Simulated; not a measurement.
# Lattice and modes of Ga(1−x)Al(x)N (wurtzite start), part 2 of 2

Aim: how do volume, mixing energy and zone-centre response change with x in Ga(1−x)Al(x)N (wurtzite start)?

DFT LDA, scalar-relativistic, plane waves, PAW; PAW set soft_1.

So far, highest mode at the zone centre of this cell (no LO-TO term) (cm⁻¹): step 4 (zone-centre modes of the member: x = 0) 699. The relaxed cell has a = 3.089, c = 4.943 Å (conventional setting).

### 6. A member of the series: x = 1

The relaxation for x = 1 is finished with tight tolerances.

The input, input.yaml:

```yaml
crystal:
  lattice:
    - [3.0886275229, 0.0, 0.0]
    - [0.0, 5.349640694, 0.0]
    - [0.0, 0.0, 4.9431470496]
  atoms:
    - { symbol: "N", position: [0.0, 0.3333319251, 0.3799905054] }
    - { symbol: "N", position: [0.5, 0.8333319251, 0.3799905054] }
    - { symbol: "N", position: [0.5, 0.1666680749, 0.8799905054] }
    - { symbol: "N", position: [1.0, 0.6666680749, 0.8799905054] }
    - { symbol: Al, position: [0.0, 0.3333340189, -0.0019905054] }
    - { symbol: Al, position: [0.5, 0.8333340189, -0.0019905054] }
    - { symbol: Al, position: [0.5, 0.1666659811, 0.4980094946] }
    - { symbol: Al, position: [1.0, 0.6666659811, 0.4980094946] }
kpoints:
  mp_grid: { grid: [8, 5, 5] }
hamiltonian:
  xc: lda
  pseudopotentials: { kind: paw, paw: { folder: soft_1 }, xc_functional: pbe }
scf:
  occupations: { method: fixed }
output:
  forces: true
  stress: true
  eigenvalues: true
relax:
  adjacent_minimum: "off"
  f_tol: 0.001
  max_steps: 60
  cell: { stress_tol: 0.01 }
```

Started as:

```sh
$ dft run input.yaml --threads 4 --pin off --max-ram 16384MiB --backend cpu --events-out ev --progress --plain --runs-dir out
```

Numbers of over 12 decimals in the logs are rounded to 6 here.

The log of the run:

```text
[...]
Crystal: 8 atoms, lattice volume = 81.676 Å³
Basis set: ecut = 420 eV, 1595 PW (Γ)
Bands: 24, of which v1, the nominal top of the filled ones, is band 16 counted from 1 (15 counted from 0)
Symmetry: 8 space group operations
[...]
k-points: 45 of 200 (time reversal used)
[...]
- { symbol: N, position: [0.0, 0.3333319251, 0.379991] }
    - { symbol: N, position: [0.5, 0.8333319251, 0.379991] }
    - { symbol: N, position: [0.5, 0.1666680749, 0.8799905054] }
    - { symbol: N, position: [1.0, 0.6666680749, 0.8799905054] }
    - { symbol: Al, position: [0.0, 0.3333340189, -0.0019905054] }
    - { symbol: Al, position: [0.5, 0.8333340189, -0.0019905054] }
    - { symbol: Al, position: [0.5, 0.1666659811, 0.498009] }
    - { symbol: Al, position: [1.0, 0.6666659811, 0.498009] }
[key lines of the parts left out:]
SCF converged after 4 iterations
Free energy (F): -3559.425451 eV
Fermi energy:    7.095369 eV
P = ⅓ Tr σ = -0.0021 GPa (-0.021 kbar)
```

Elapsed: 4.8 s, on 4 threads of Arm Neoverse V1, shared host; peak memory 0.36 GiB.

Little changed from the start: no atom moved by 0.005 Å and no cell edge by 0.1 %.

The largest force component left is 0.043 meV/Å.

### 7. Zone-centre modes of the member: x = 1

The zone-centre modes follow for x = 1, with the response to a field. This cell is a multiple of the primitive cell of the parent lattice, whose zone-edge modes fold onto its centre.

input.yaml: that of step 6 with these lines changed.

```diff
@@ -22,9 +22,6 @@
 output:
-  forces: true
-  stress: true
   eigenvalues: true
-relax:
-  adjacent_minimum: "off"
-  f_tol: 0.001
-  max_steps: 60
-  cell: { stress_tol: 0.01 }
+phonons:
+  method: dfpt
+  dielectric: true
+  rigid_motions: translations
```

The log of the run:

```text
[...]
Crystal: 8 atoms, lattice volume = 81.676 Å³
Basis set: ecut = 420 eV, 1595 PW (Γ), exchange–correlation on 48×72×72 points (8 copies of the dense FFT grid, shifted against one another)
Bands: 24, of which v1, the nominal top of the filled ones, is band 16 counted from 1 (15 counted from 0)
Symmetry: 8 space group operations
k-points: 101 of 200 (irreducible under 1 space group operation, time reversal used)
[...]
ω (cm⁻¹)  modes    IR ((D/Å)²/amu)
[...]
optical modes at Γ + LO–TO along q̂ = [0.0000, 1.0000, 0.0000]:
      ω (cm⁻¹)  modes    IR ((D/Å)²/amu)
[...]
optical modes at Γ + LO–TO along q̂ = [0.0000, 0.0000, 1.0000]:
      ω (cm⁻¹)  modes    IR ((D/Å)²/amu)
[...]
729.82      1             0.0000
        736.24      1             0.0000
        755.04      1             0.0000
        890.77      1            72.1870
[key lines of the parts left out:]
SCF converged after 8 iterations
Free energy (F): -3559.425454 eV
Fermi energy:    7.095370 eV
```

Wall time 56 s (4 threads); peak memory 1.1 GiB.

Without the LO-TO term. Patterns of degenerate modes are one choice out of their space. The modes at Γ (shares of kinetic energy by element, %):

```csv
mode,frequency (cm⁻¹),N %,Al %
1,0.0,34,66
2,0.0,34,66
3,0.0,34,66
4,224.3,30,70
5,239.5,29,71
6,239.5,29,71
7,306.1,20,80
8,342.5,20,80
9,406.0,10,90
10,504.0,25,75
11,525.6,13,87
12,553.6,0,100
13,620.9,66,34
14,645.3,70,30
15,667.5,70,30
16,667.5,71,29
17,667.5,71,29
18,678.9,66,34
19,678.9,66,34
20,681.6,85,15
21,682.9,80,20
22,729.8,100,0
23,736.2,85,15
24,755.0,93,7
```

Displacements in mode 4 (224.3 cm⁻¹), the largest set to 1:
```
N1   0.91  0.00  0.00
N2  -0.91  0.00  0.00
N3   0.91  0.00  0.00
N4  -0.91  0.00  0.00
Al5  1.00  0.00  0.00
Al6 -1.00  0.00  0.00
Al7  1.00  0.00  0.00
Al8 -1.00  0.00  0.00
```

Displacements in mode 24 (755.0 cm⁻¹), the largest set to 1:
```
N1   0.00  1.00  0.13
N2   0.00 -1.00 -0.13
N3   0.00  1.00 -0.13
N4   0.00 -1.00  0.13
Al5  0.00 -0.10 -0.18
Al6  0.00  0.10  0.18
Al7  0.00 -0.10  0.18
Al8  0.00  0.10 -0.18
```

Levels of the cell without the LO-TO term. Infrared lines, with heights relative to the strongest:

```csv
position (cm⁻¹),lines merged,relative intensity
224,1,0.0
240,2,0.0
306,1,0.0
342,1,0.0
406,1,0.0
504,1,0.0
526,1,0.0
554,1,0.0
621,1,57
645,1,0.0
668,3,0.0
679,2,100
682,1,0.0
683,1,0.0
730,1,0.0
736,1,0.0
755,1,0.0
```

Without the field, and with the three translations set apart, the lowest mode of the cell is real, 224 cm⁻¹, and the highest lies at 755.0 cm⁻¹.

### 8. First relaxation: x = 0.5

The cell for x = 0.5 and its atoms are relaxed from a typed start.

System of this step: AlGaN2. Symmetry: P3m1, No. 156, trigonal system. Conventional cell: a = 3.150 Å, b = 3.150 Å, c = 5.085 Å, α = 90.00°, β = 90.00°, γ = 120.00°. N has 3 Ga at 1.92 Å and 1 Al at 1.92 Å nearest. N has 3 Al at 1.92 Å and 1 Ga at 1.92 Å nearest. Al has 4 N at 1.92 Å nearest. Nearest to Ga lie 4 N at 1.92 Å. Farther neighbours and most contacts between anions are not listed.

The input, input.yaml:

```yaml
crystal:
  lattice:
    - [3.15, 0.0, 0.0]
    - [0.0, 5.45596, 0.0]
    - [0.0, 0.0, 5.085]
  atoms:
    - { symbol: "N", position: [0.0, 0.333333, 0.378] }
    - { symbol: "N", position: [0.5, 0.833333, 0.378] }
    - { symbol: "N", position: [0.5, 0.166667, 0.878] }
    - { symbol: "N", position: [1.0, 0.666667, 0.878] }
    - { symbol: Al, position: [0.0, 0.333333, 0.0] }
    - { symbol: Al, position: [0.5, 0.833333, 0.0] }
    - { symbol: Ga, position: [0.5, 0.166667, 0.5] }
    - { symbol: Ga, position: [1.0, 0.666667, 0.5] }
kpoints:
  mp_grid: { grid: [8, 5, 5] }
hamiltonian:
  xc: lda
  pseudopotentials: { kind: paw, paw: { folder: soft_1 }, xc_functional: pbe }
scf:
  occupations: { method: gaussian, width: 0.02 }
output:
  forces: true
  stress: true
  eigenvalues: true
relax:
  adjacent_minimum: "off"
  f_tol: 0.004
  max_steps: 80
  cell: { stress_tol: 0.04 }
```

The log of the run:

```text
[...]
Crystal: 8 atoms, lattice volume = 87.392 Å³
Basis set: ecut = 420 eV, 1701 PW (Γ)
Bands: 34, of which v1, the nominal top of the filled ones, is band 26 counted from 1 (25 counted from 0)
Symmetry: 4 space group operations
[...]
k-points: 65 of 200 (time reversal used)
[...]
- [0.0, -2.2443771699868947e-6, 5.052646]
  atoms:
    - { symbol: N, position: [0, 0.333331, 0.371266] }
    - { symbol: N, position: [0.5, 0.833331, 0.371266] }
    - { symbol: N, position: [0.5, 0.166669, 0.885214] }
    - { symbol: N, position: [1.0, 0.666669, 0.885214] }
    - { symbol: Al, position: [0, 0.333333, -0.00139249] }
    - { symbol: Al, position: [0.5, 0.833333, -0.00139249] }
    - { symbol: Ga, position: [0.5, 0.166667, 0.500912] }
    - { symbol: Ga, position: [1.0, 0.666667, 0.500912] }
[key lines of the parts left out:]
SCF converged after 4 iterations
Free energy (F): -9943.850610 eV
Fermi energy:    10.085531 eV
P = ⅓ Tr σ = 0.0066 GPa (0.066 kbar)
```

It took 43 s on 4 threads; peak memory 0.48 GiB; 2.8 min of CPU time.

Step by step:

```csv
step,energy less that of the first step (eV),largest force component (eV/Å),pressure (GPa),volume (Å³)
1,0.0000,0.9372,-4.89,87.39
2,-0.0841,0.3965,-2.38,86.19
3,-0.1047,0.0539,0.09,85.14
4,-0.1048,0.0244,0.00,85.17
5,-0.1049,0.0044,-0.01,85.18
6,-0.1049,0.0003,0.00,85.18
7*,-0.1003,0.0005,-0.09,85.18
8,-0.1004,0.0010,0.01,85.14
9*,-0.1004,0.0011,0.01,85.14
```

Relaxation steps marked * repeat the geometry before them on a plane-wave basis chosen anew for their cell, so energy and pressure can jump there.

Forces are held to the 4 operations that the run works with; a distortion that breaks them can't arise in this run.

```csv
cell as run,before,after,change
a (Å),3.150,3.119,-1.0 %
b (Å),5.456,5.402,-1.0 %
c (Å),5.085,5.053,-0.6 %
volume (Å³/atom),10.92,10.64,-2.6 %
```

The atoms that moved most (Å, as changes of fractional coordinates times the final cell):

```csv
atom,dx,dy,dz,length
N3,0.000,0.000,0.036,0.036
N4,0.000,0.000,0.036,0.036
N1,0.000,0.000,-0.034,0.034
N2,0.000,0.000,-0.034,0.034
Al5,0.000,0.000,-0.007,0.007
Al6,0.000,0.000,-0.007,0.007
```

Final coordinates:

```xyz
8
Lattice="3.1190 0.0000 0.0000 0.0000 5.4022 0.0000 0.0000 0.0000 5.0526" Properties=species:S:1:pos:R:3 pbc="T T T"
N     0.0000    1.8007    1.8759
N     1.5595    4.5018    1.8759
N     1.5595    0.9004    4.4727
N     3.1190    3.6015    4.4727
Al    0.0000    1.8007   -0.0070
Al    1.5595    4.5018   -0.0070
Ga    1.5595    0.9004    2.5309
Ga    3.1190    3.6015    2.5309
```

The relaxation ends at 10.64 Å³/atom.

### 9. A member of the series: x = 0.5

The relaxation for x = 0.5 is finished with tight tolerances.

The input, input.yaml:

```yaml
crystal:
  lattice:
    - [3.1190280344, 0.0, 0.0]
    - [0.0, 5.4021986725, -2.4081e-06]
    - [0.0, -2.2444e-06, 5.0526455695]
  atoms:
    - { symbol: "N", position: [0.0, 0.3333308822, 0.3712658794] }
    - { symbol: "N", position: [0.5, 0.8333308822, 0.3712658794] }
    - { symbol: "N", position: [0.5, 0.1666691182, 0.8852143426] }
    - { symbol: "N", position: [1.0, 0.6666691182, 0.8852143426] }
    - { symbol: Al, position: [0.0, 0.3333328084, -0.0013924877] }
    - { symbol: Al, position: [0.5, 0.8333328084, -0.0013924877] }
    - { symbol: Ga, position: [0.5, 0.1666671912, 0.5009122657] }
    - { symbol: Ga, position: [1.0, 0.6666671912, 0.5009122657] }
kpoints:
  mp_grid: { grid: [8, 5, 5] }
hamiltonian:
  xc: lda
  pseudopotentials: { kind: paw, paw: { folder: soft_1 }, xc_functional: pbe }
scf:
  occupations: { method: fixed }
output:
  forces: true
  stress: true
  eigenvalues: true
relax:
  adjacent_minimum: "off"
  f_tol: 0.001
  max_steps: 60
  cell: { stress_tol: 0.01 }
```

The log of the run:

```text
[...]
Crystal: 8 atoms, lattice volume = 85.135 Å³
Basis set: ecut = 420 eV, 1681 PW (Γ)
Bands: 34, of which v1, the nominal top of the filled ones, is band 26 counted from 1 (25 counted from 0)
Symmetry: 4 space group operations
[...]
k-points: 65 of 200 (time reversal used)
[...]
- [0, -2.0326151169378243e-6, 5.052750]
  atoms:
    - { symbol: N, position: [0, 0.333330, 0.371260] }
    - { symbol: N, position: [0.5, 0.833330, 0.371260] }
    - { symbol: N, position: [0.5, 0.166670, 0.885216] }
    - { symbol: N, position: [1.0, 0.666670, 0.885216] }
    - { symbol: Al, position: [0, 0.333333, -0.00139069] }
    - { symbol: Al, position: [0.5, 0.833333, -0.00139069] }
    - { symbol: Ga, position: [0.5, 0.166667, 0.500915] }
    - { symbol: Ga, position: [1.0, 0.666667, 0.500915] }
[key lines of the parts left out:]
SCF converged after 6 iterations
Free energy (F): -9943.850606 eV
Fermi energy:    8.540134 eV
P = ⅓ Tr σ = 0.0028 GPa (0.028 kbar)
```

Elapsed: 16 s, on 4 threads; peak memory 0.46 GiB; 62 s of CPU time.

Little changed from the start: no atom moved by 0.005 Å and no cell edge by 0.1 %.

The largest force component left is 0.47 meV/Å.

### 10. Modes of this member: x = 0.5

The zone-centre modes follow for x = 0.5, with the response to a field. This cell is a multiple of the primitive cell of the parent lattice, whose zone-edge modes fold onto its centre.

The input, input.yaml:

```yaml
crystal:
  lattice:
    - [3.1190210419, 0.0, 0.0]
    - [0.0, 5.402199264, -2.1817e-06]
    - [0.0, -2.0326e-06, 5.0527503485]
  atoms:
    - { symbol: "N", position: [0.0, 0.3333304922, 0.3712597041] }
    - { symbol: "N", position: [0.5, 0.8333304922, 0.3712597041] }
    - { symbol: "N", position: [0.5, 0.1666695331, 0.8852164212] }
    - { symbol: "N", position: [1.0, 0.6666695331, 0.8852164212] }
    - { symbol: Al, position: [0.0, 0.3333334553, -0.0013906873] }
    - { symbol: Al, position: [0.5, 0.8333334553, -0.0013906873] }
    - { symbol: Ga, position: [0.5, 0.1666665194, 0.500914562] }
    - { symbol: Ga, position: [1.0, 0.6666665194, 0.500914562] }
kpoints:
  mp_grid: { grid: [8, 5, 5] }
hamiltonian:
  xc: lda
  pseudopotentials: { kind: paw, paw: { folder: soft_1 }, xc_functional: pbe }
scf:
  occupations: { method: fixed }
output:
  eigenvalues: true
phonons:
  method: dfpt
  dielectric: true
  rigid_motions: translations
```

The log of the run:

```text
[...]
Crystal: 8 atoms, lattice volume = 85.137 Å³
Basis set: ecut = 420 eV, 1681 PW (Γ), exchange–correlation on 48×80×72 points (8 copies of the dense FFT grid, shifted against one another)
Bands: 34, of which v1, the nominal top of the filled ones, is band 26 counted from 1 (25 counted from 0)
Symmetry: 4 space group operations
k-points: 101 of 200 (irreducible under 1 space group operation, time reversal used)
[...]
ω (cm⁻¹)  modes    IR ((D/Å)²/amu)
[...]
optical modes at Γ + LO–TO along q̂ = [0.0000, 1.0000, 0.0000]:
      ω (cm⁻¹)  modes    IR ((D/Å)²/amu)
[...]
optical modes at Γ + LO–TO along q̂ = [0.0000, 0.0000, 1.0000]:
      ω (cm⁻¹)  modes    IR ((D/Å)²/amu)
[...]
706.66      1             0.0000
        710.14      1             1.2960
        724.05      1             0.0000
        828.60      1            63.7822
[key lines of the parts left out:]
SCF converged after 12 iterations
Free energy (F): -9943.850609 eV
Fermi energy:    8.540136 eV
```

The job ended after 2.9 min (4 threads; peak memory 1.5 GiB).

Without the LO-TO term. Patterns of degenerate modes are one choice out of their space. The modes at Γ (shares of kinetic energy by element, %):

```csv
mode,frequency (cm⁻¹),N %,Al %,Ga %
1,0.0,22,22,56
2,0.0,22,22,56
3,0.0,22,22,56
4,154.5,13,6,81
5,185.1,24,46,30
6,185.1,24,46,30
7,204.6,7,5,88
8,290.0,23,68,10
9,301.4,7,11,82
10,373.5,11,67,22
11,424.6,20,37,43
12,502.9,21,78,1
13,577.9,86,0,14
14,578.0,86,0,14
15,605.4,60,40,1
16,608.4,87,4,9
17,616.6,77,21,2
18,653.8,68,32,0
19,653.8,68,32,0
20,656.1,77,23,0
21,666.5,94,4,2
22,706.7,89,9,1
23,715.8,98,2,0
24,724.0,94,5,1
```

Levels of the cell without the LO-TO term. Lines of the infrared spectrum (strongest = 100):

```csv
position (cm⁻¹),lines merged,relative intensity
154,1,0.0
185,2,0.1
205,1,0.0
290,1,0.0
301,1,0.0
374,1,0.0
425,1,7.7
503,1,0.0
578,2,81
605,1,92
608,1,0.0
617,1,0.0
654,2,100
656,1,0.0
666,1,0.0
707,1,0.0
716,1,3.0
724,1,0.0
```

Without the field, and with the three translations set apart, the lowest mode of the cell is real, 155 cm⁻¹, and the highest lies at 724.0 cm⁻¹.

The log warns of the k mesh: “the force constants stand on the 8×5×5 k-mesh, whose period is 12.90 times the interband length at k = (0.0000, 0.0000, 0.0000), direct gap 3.090 eV, under 14: take them and everything formed from them as unconverged”. So the frequencies of this run count as unconverged too.

### 11. All members side by side

The members are set side by side, also those not shown above.

One ordering for each x; the mixing energy is counted from the straight line between the two end members. Cells along the composition range:

```csv
x,space group,mixing energy (meV/atom),volume (Å³/atom),first cell vector (Å),third cell vector (Å),gap on mesh (eV)
0,P6_3mc,0,11.05,3.152,5.138,2.134
0.25,Pm,3.73,10.84,3.136,5.097,2.625
0.5,P3m1,7.49,10.64,3.119,5.053,3.09
0.75,Pm,4.23,10.43,3.104,5.002,3.769
1,P6_3mc,0,10.21,3.089,4.943,4.416
```

Levels at the zone centre of the cell, translations apart; modes folded in from the zone edge are among them, so a column need not follow one mode; no LO-TO term but where the field is named. The axis is the Cartesian z axis of the cell. Zone-centre values along the composition range:

```csv
x,lowest level (cm⁻¹),highest level (cm⁻¹),IR-weighted mean mode (cm⁻¹),ε∞ along the axis,"ε∞ across the axis, mean",ε0 along the axis,"ε0 across the axis, mean","largest Born charge in size, a third of the trace (e)","top mode with the field, highest of q along x, y and z (cm⁻¹)"
0,136.8,698.6,552.5,5.793,5.619,10.67,9.683,2.631,735.6
0.25,140.4,715,585,5.433,5.277,10.25,9.24,2.658,792.9
0.5,154.5,724,610.7,5.132,4.968,9.936,8.822,2.645,828.6
0.75,174.8,742,637.2,4.864,4.681,9.679,8.419,2.626,876.9
1,224.3,755,658,4.621,4.398,9.51,8.011,2.578,916.3
```

### 12. Results

| Item | Value |
| --- | --- |
| members | 5 |
| highest level (no LO-TO term), x = 0 | 698.6 cm⁻¹ |
| highest level (no LO-TO term), x = 1 | 755.0 cm⁻¹ |

What this shows: The volume departs from the straight line between the end members by at most +0.12 %, at x = 0.5. The mixing energy is largest in size at x = 0.5, +7.5 meV/atom, so these ordered cells lie above the separated end members at zero temperature. The gap on the mesh runs between 2.13 and 4.42 eV, at a semilocal level and read in the zone of the supercell. A cell of 8 atoms repeats one ordering, while a real alloy is disordered, so its lines broaden and gaps and mixing energies differ. With the field response the log warns that the k mesh is coarse for the force constants too, so the frequencies are to be taken as unconverged. These are harmonic frequencies at zero temperature: anharmonic shifts, linewidths and thermal expansion are left out. The PAW files were made for PBE; the program adapts parts of them to the functional of the run, but their partial waves stay those of PBE, an approximation that was not tested in this session.

[Logs are printed without paths, hosts, clocks, repeated set-up lines and the standing remarks that a program may print on its own settings, such as how far it seeks lower states.]

[Hosts, paths, dates, database ids (printed as entryN), source tags and the programs' standing remarks are cut or masked in the printed files.]
